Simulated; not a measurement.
# 1T-PbCl2 monolayer in a perpendicular field

What dipole does a perpendicular field induce in the 1T-PbCl2 monolayer, and does the gap follow? A positive field points along +c.

Calculated with an electronic-structure code; plane-wave DFT, PBE-D3(BJ), built-in PAW.

Most raw output is cut from this account.

### Step 1. The starting structure

The cell holds 3 atoms: 2 Cl and 1 Pb. Cell: a = 3.375 Å, b = 3.375 Å, c = 36.794 Å, α = 90.0°, β = 90.0°, γ = 120.0°. Vacuum lies along c.

### Step 2. Relaxing the slab

The starting cell is a guess, so the in-plane lattice and the atoms are relaxed first, with the slab cut off from its images along the normal.

input.yaml reads:

```yaml
crystal:
  lattice:
    - [3.374642, 0.0, 0.0]
    - [-1.687321, 2.9225257007, 0.0]
    - [0.0, 0.0, 36.7943112867]
  atoms:
    - { symbol: Cl, position: [0.6666666667, 0.3333333333, 0.4606690384] }
    - { symbol: Pb, position: [0.0, 0.0, 0.5] }
    - { symbol: Cl, position: [0.3333333333, 0.6666666667, 0.5393309616] }
  periodic: [true, true, false]
kpoints:
  mp_grid: { grid: [12, 12, 1] }
hamiltonian:
  xc: pbe
  dispersion: d3bj
scf:
  occupations: { method: fermi_dirac, width: 0.05 }
  convergence: { dr2_threshold: 1.0e-09 }
relax:
  f_tol: 0.004
  max_steps: 90
  cell: {}
output:
  write_potential: true
  write_density: true
  volumetric_format: npy
```

On the command line:

```sh
dft run input.yaml --threads 2 --pin off --max-ram 3072MiB --backend cpu --events-out ev --progress --plain --runs-dir out
```

Wall time 75 s (2 threads of Arm Neoverse V2, shared host); peak memory 0.75 GiB; 2.4 min of CPU time.

Relaxation path:

| step | energy less that of the first step (eV) | largest force component (eV/Å) | volume (Å³) |
| --- | --- | --- | --- |
| 1 | 0.0000 | 7.4281 | 362.88 |
| 2 | -2.7558 | 4.0650 | 373.10 |
| 3 | -4.4864 | 1.2274 | 409.96 |
| 4 | -4.9851 | 0.3987 | 448.44 |
| 5 | -5.2314 | 0.0255 | 488.63 |
| 6 | -5.3405 | 0.1130 | 530.63 |
| 7 | -5.3517 | 0.0980 | 548.31 |
| 8 | -5.3537 | 0.0228 | 547.38 |
| 9 | -5.3539 | 0.0006 | 547.92 |
| 10* | -5.4224 | 0.0010 | 547.92 |
| 11 | -5.4510 | 0.0154 | 570.44 |
| 12 | -5.4622 | 0.0071 | 595.61 |
| 13 | -5.4622 | 0.0016 | 596.92 |
| 14* | -5.4628 | 0.0015 | 596.92 |

Relaxation steps marked * repeat the geometry before them on a plane-wave basis chosen anew for their cell, so energy and pressure can jump there.

Forces are held to the 12 operations that the run works with; a distortion that breaks them can't arise in this run.

```
cell as run  before  after   change
      a (Å)   3.375  4.328  +28.3 %
      b (Å)   3.375  4.328  +28.3 %
```

The atoms that moved most (Å, along periodic axes as changes of fractional coordinates times the final cell, across vacuum about the mean position):

```
atom     dx     dy      dz  length
 Cl3  0.000  0.000   0.072   0.072
 Cl1  0.000  0.000  -0.072   0.072
```

Final coordinates:

```cif
data_structure
_symmetry_space_group_name_H-M 'P 1'
_symmetry_Int_Tables_number 1
_cell_length_a 4.3281
_cell_length_b 4.3281
_cell_length_c 36.7943
_cell_angle_alpha 90.000
_cell_angle_beta 90.000
_cell_angle_gamma 120.000
_cell_volume 596.92
loop_
_atom_site_label
_atom_site_type_symbol
_atom_site_fract_x
_atom_site_fract_y
_atom_site_fract_z
_atom_site_occupancy
Cl1 Cl 0.66667 0.33333 0.45872 1
Pb2 Pb 0.00000 0.00000 0.50000 1
Cl3 Cl 0.33333 0.66667 0.54128 1
```

This step gave:

```
gap on the k-mesh : 3.111 eV
```

The lattice constant a goes from 3.375 to 4.328 Å.

### Step 3. Single point, field 0

A sawtooth potential applies the field, turning back in the middle of the vacuum. With the dipole correction the typed value is the field outside the slab. The induced dipole is small, so the SCF threshold is tight.

The cell differs from the one that the last finished run ended in (c 36.794 → 21.038 Å).

input.yaml reads:

```yaml
crystal:
  lattice:
    - [4.3281494435, 0.0, 0.0]
    - [-2.1640747218, 3.7482873695, 0.0]
    - [0.0, 0.0, 21.0376350454]
  atoms:
    - { symbol: Cl, position: [0.6666666667, 0.3333333333, 0.4278047404] }
    - { symbol: Pb, position: [0.0, 0.0, 0.5] }
    - { symbol: Cl, position: [0.3333333333, 0.6666666667, 0.5721952596] }
kpoints:
  mp_grid: { grid: [18, 18, 1] }
  band_path:
    path: [[0, 0, 0], [0.5, 0, 0], [0.33333333, 0.33333333, 0], [0, 0, 0]]
    npoints: 16
hamiltonian:
  xc: pbe
  dispersion: d3bj
scf:
  occupations: { method: fermi_dirac, width: 0.02585 }
  convergence: { dr2_threshold: 1.0e-10 }
efield:
  axis: 3
  dipole_correction: true
  ramp_position: 0.97
  ramp_width: 0.06
  amplitude: 0
output:
  dos: { projected: true, e_range: [-6, 5] }
  write_potential: true
  write_density: true
  volumetric_format: npy
  elf: true
```

It took 23 s on 2 threads; peak memory 0.62 GiB.

Numbers from this step:

```
dipole along the normal            : 2.49e-6 e·Å
gap along the path                 : 3.111 eV
smallest direct gap along the path : 3.679 eV
ionisation energy, upper face      : 7.345 eV
electron affinity, upper face      : 4.235 eV
gap, the smaller of path and mesh  : 3.111 eV
```

Running mean over a fixed 2.8 Å (it still follows the layers) of the planar mean; the ramp of the sawtooth is left out. Table of electron's electrostatic potential energy less the Fermi level by z:

```
z (Å)  electron's electrostatic potential energy less the Fermi level (eV)
  3.0                                                                 5.76
  3.5                                                                 5.76
  4.0                                                                 5.76
  4.5                                                                 5.76
  5.0                                                                 5.76
  5.5                                                                 5.76
  6.0                                                                 5.75
  6.5                                                                 5.68
  7.0                                                                 5.34
  7.5                                                                 4.19
  8.0                                                                 2.60
  8.5                                                                 1.02
  9.0                                                                -1.01
  9.5                                                                -3.06
 10.0                                                                -4.20
 10.5                                                                -4.31
 11.0                                                                -4.23
 11.5                                                                -3.18
 12.0                                                                -1.17
 12.5                                                                0.879
 13.0                                                                 2.49
 13.5                                                                 4.07
 14.0                                                                 5.28
 14.5                                                                 5.67
 15.0                                                                 5.74
 15.5                                                                 5.76
 16.0                                                                 5.76
 16.5                                                                 5.76
 17.0                                                                 5.76
 17.5                                                                 5.76
 18.0                                                                 5.76
```

The density of states has structure finer than the step of the table below, so its rows give means over 0.25 eV, whole bins alone (the curve runs from -6 to 3.51 eV). Peaks (eV: height): -3.300: 11.3, -2.770: 24.8, -2.640: 43.8, -1.810: 9.69.

The density of states by energy, zero at the Fermi level of the run, which the smearing sets inside the gap; means over each step:

```csv
energy (eV),density of states (states/eV a cell)
-4.75,0
-4.50,0.578
-4.25,3.88
-4.00,3.41
-3.75,4.41
-3.50,3.99
-3.25,5.35
-3.00,2.06
-2.75,12.8
-2.50,3.39
-2.25,0.0340
-2.00,1.15
-1.75,6.26
-1.50,0.424
-1.25,0
-1.00,0
-0.75,0
-0.50,0
-0.25,0
0.00,0
0.25,0
0.50,0
0.75,0
1.00,0
1.25,0
1.50,0.0962
1.75,0.355
2.00,0.487
2.25,1.13
2.50,2.81
2.75,1.38
3.00,2.82
3.25,2.35
```

Projected DOS per atom over height of the atomic layer and energy from the Fermi level. Layers: Cl Pb Cl from below.

Ten even steps from '0' (0.0 states/eV) to '9' (4.8 states/eV), each cell a mean:
```
040
030
030
000
000
000
000
000
000
000
000
000
313
000
909
303
313
313
000
000
000
000
```
Columns: height of the atomic layer (Å) from 9 to 12.0; rows upwards: energy from the Fermi level (eV) from -5.96 to 3.49.

Electronic bands along the path, in eV, zero at the Fermi level of the run, which the smearing sets inside the gap:

```csv
point,band 11,band 12,band 13,band 14,band 15,band 16,band 17,band 18
Γ,-2.81,-2.81,-2.69,-2.15,1.53,3.31,3.31,5.17
halfway,-3.18,-2.72,-2.66,-1.80,2.29,3.22,3.71,5.89
M,-3.30,-2.73,-2.65,-1.90,2.41,3.99,4.04,6.21
halfway,-3.48,-2.77,-2.63,-1.72,2.85,3.78,3.95,6.53
K,-3.75,-2.69,-2.69,-1.58,3.51,3.51,3.78,7.10
halfway,-3.12,-2.84,-2.62,-1.74,2.70,2.97,3.83,6.13
Γ,-2.81,-2.81,-2.69,-2.15,1.53,3.31,3.31,5.17
```

ELF in the ca plane at fractional y = 0.000, with atoms of Pb within 0.2 Å of it. It is the smooth field of the valence electrons, not physical close to the nuclei.

Values, 6 rows by 16 columns, each cell a mean:
```
0.00 0.00 0.00 0.00 0.00 0.00 0.01 0.17 0.30 0.31 0.16 0.01 0.00 0.00 0.00 0.00
0.00 0.00 0.00 0.00 0.00 0.02 0.17 0.22 0.25 0.25 0.22 0.16 0.02 0.00 0.00 0.00
0.00 0.00 0.00 0.00 0.00 0.07 0.44 0.62 0.18 0.19 0.62 0.43 0.07 0.00 0.00 0.00
0.00 0.00 0.00 0.00 0.00 0.06 0.39 0.54 0.16 0.17 0.54 0.38 0.06 0.00 0.00 0.00
0.00 0.00 0.00 0.00 0.00 0.01 0.09 0.15 0.32 0.31 0.15 0.09 0.01 0.00 0.00 0.00
0.00 0.00 0.00 0.00 0.00 0.00 0.01 0.19 0.24 0.25 0.18 0.01 0.00 0.00 0.00 0.00
```
Columns run along c (16.0 Å, from fractional 0.08 to 0.84 of the cell), rows up along a (4.3 Å). Atoms in or near the plane, at fractional coordinates: Pb at (0.50, 0.00).

Electrostatic potential energy in the ca plane at fractional y = 0.000, with atoms of Pb within 0.2 Å of it. With pseudopotentials it is smooth inside the atoms' cores, unlike the true potential.

Values in eV, 6 rows by 16 columns, each cell a mean:
```
  3   3   3   3   3   3   2  -3 -31 -30  -3   2   3   3   3   3
  3   3   3   3   3   3   2   0  -9  -8   0   2   3   3   3   3
  3   3   3   3   3   3   2   0   0   0   0   2   3   3   3   3
  3   3   3   3   3   3   2   0  -1  -1   0   2   3   3   3   3
  3   3   3   3   3   3   2  -1 -15 -15  -1   2   3   3   3   3
  3   3   3   3   3   3   2  -4 -32 -31  -4   2   3   3   3   3
```
Columns run along c (16.0 Å, from fractional 0.08 to 0.84 of the cell; values clipped at the 3rd and 97th percentile), rows up along a (4.3 Å). Atoms in or near the plane, at fractional coordinates: Pb at (0.50, 0.00).

Valence density in the ca plane at fractional y = 0.000, with atoms of Pb within 0.2 Å of it. It is the smooth field of the valence electrons, not physical close to the nuclei.

Ten steps, logarithmic in the rise over the least value, from '0' (0.00 × 1e0 e/Å³) to '9' (8.95 × 1e0 e/Å³), each cell a mean:
```
00000000000000000000135898741000000000000000
00000000000000000000124676531000000000000000
00000000000000000000112343211100000000000000
00000000000000000001111111111110000000000000
00000000000000000012221111122210000000000000
00000000000000000012221101122210000000000000
00000000000000000011221111112110000000000000
00000000000000000001111222211100000000000000
00000000000000000000113455321000000000000000
00000000000000000000125788631000000000000000
00000000000000000000136899742000000000000000
```
Columns run along c (16.0 Å, from fractional 0.08 to 0.84 of the cell), rows up along a (4.3 Å). Atoms in or near the plane, at fractional coordinates: Pb at (0.50, 0.00).

The gap is 3.11 eV, with the valence edge 7.35 eV and the conduction edge 4.23 eV under the upper vacuum level. Spin-orbit coupling, left out in this run, matters for the bands of elements this heavy.

### Step 4. Single point, field 0.1 V/Å

Changes to input.yaml since step 3:

```diff
@@ -25,5 +25,4 @@
   ramp_width: 0.06
-  amplitude: 0
+  amplitude: 0.1
 output:
-  dos: { projected: true, e_range: [-6, 5] }
   write_potential: true
@@ -31,2 +30 @@
   volumetric_format: npy
-  elf: true
```

Elapsed: 24 s, on 2 threads; peak memory 0.6 GiB.

The dipole is 0.0361 e·Å, and the gap 3.110 eV.

### Step 5. Single point, field -0.1 V/Å

Changes to input.yaml since step 4:

```diff
@@ -25,3 +25,3 @@
   ramp_width: 0.06
-  amplitude: 0.1
+  amplitude: -0.1
 output:
```

Wall time 24 s (2 threads); peak memory 0.61 GiB.

The dipole is -0.0361 e·Å, and the gap 3.110 eV.

### Step 6. Response, atoms held

This step: plane-wave DFT, PBE-D3(BJ), built-in PAW; response to a field along the normal, atoms held.

The dipoles give the slope, and the difference of two potentials shows where the field is screened.

This step gave:

```yaml
equivalent_conductor_thickness_p_eps_0ae: 4.027 Å
distance_between_the_outer_atoms: 3.038 Å
```

The dipole of the cell by applied field:

| applied field (V/Å) | dipole of the cell (e·Å) |
| --- | --- |
| -0.1000 | -0.0361 |
| 0.0000 | 2.5e-6 |
| 0.1000 | 0.0361 |

Local field over the applied field, running mean. From the potentials at -0.1 and 0.1 V/Å; running mean over 2.5 Å. Table of local field over applied field by z:

```csv
z (Å),local field over applied field
4.5,1.000
5.0,0.999
5.5,0.996
6.0,0.986
6.5,0.958
7.0,0.891
7.5,0.774
8.0,0.627
8.5,0.469
9.0,0.326
9.5,0.226
10.0,0.174
10.5,0.155
11.0,0.171
11.5,0.221
12.0,0.317
12.5,0.458
13.0,0.615
13.5,0.764
14.0,0.884
14.5,0.955
15.0,0.985
15.5,0.996
16.0,0.999
16.5,1.000
```

Electrons, planar mean, per unit field. The induced electron density by z:

z (Å), induced electron density (e/Å³ per V/Å) and a bar from the least value:
```
     4.09    0.00000 ###############
     4.53    0.00000 ###############
     4.97    0.00000 ###############
     5.41    0.00001 ###############
     5.84    0.00004 ###############
     6.28    0.00011 ################
     6.72    0.00031 #################
     7.16    0.00078 ###################
     7.60    0.00178 ########################
     8.04    0.00297 ##############################
     8.47    0.00246 ###########################
     8.91    0.00145 ######################
     9.35    0.00086 ###################
     9.79    0.00006 ###############
    10.23   -0.00031 #############
    10.81    0.00031 #################
    11.25   -0.00006 ###############
    11.69   -0.00086 ###########
    12.13   -0.00145 ########
    12.56   -0.00246 ###
    13.00   -0.00297 
    13.44   -0.00178 ######
    13.88   -0.00078 ###########
    14.32   -0.00031 #############
    14.76   -0.00011 ##############
    15.19   -0.00004 ###############
    15.63   -0.00001 ###############
    16.07    0.00000 ###############
    16.51    0.00000 ###############
    16.95    0.00000 ###############
```

The smaller of the gaps on the path and on the k-mesh, counted as 0 under 0.03 eV; in a wide-gap layer a fall can come from a state in the tilted vacuum. The gap stays at 3.11 eV for applied field from -0.1 to 0.1 V/Å.

By hand: between -0.1 and 0.1 V/Å the dipole changes by 0.07221 e·Å, a slope of 0.3611 e·Å²/V. A perfect conductor of thickness t has p = ε₀AEt, so t = 180.95 × 0.3611 / 16.223 = 4.03 Å (e/ε₀ = 180.95 V·Å, A in Å²).

The induced dipole is that of a conductor 4.03 Å thick.

### Step 7. Results

- gap without field: 3.11 eV
- ionisation energy, upper face: 7.35 eV
- electron affinity, upper face: 4.23 eV
- equivalent conductor thickness, atoms held: 4.03 Å

**Reading.** The induced dipole equals that of a perfect conductor 4.03 Å thick, while the outer atoms lie 3.04 Å apart; an out-of-plane ε follows only once a thickness t is chosen, by 1 − 1/ε = 4.03 Å / t. The gap stays within 0.01 eV of 3.11 eV over the fields run, up to 0.1 V/Å in size. Semilocal functionals give gaps that are too small, and excitons are not included. Spin-orbit coupling is left out, which matters for the bands of elements this heavy.

[Logs are printed without paths, hosts, clocks, repeated set-up lines and the standing remarks that a program may print on its own settings, such as how far it seeks lower states.]

[Hosts, paths, dates, database ids (printed as entryN), source tags and the programs' standing remarks are cut or masked in the printed files.]

[Maps of the electrostatic potential energy from the program leave out the sawtooth potential of an applied field or a dipole correction, so their vacuum need not be flat; planar profiles and work functions include it.]
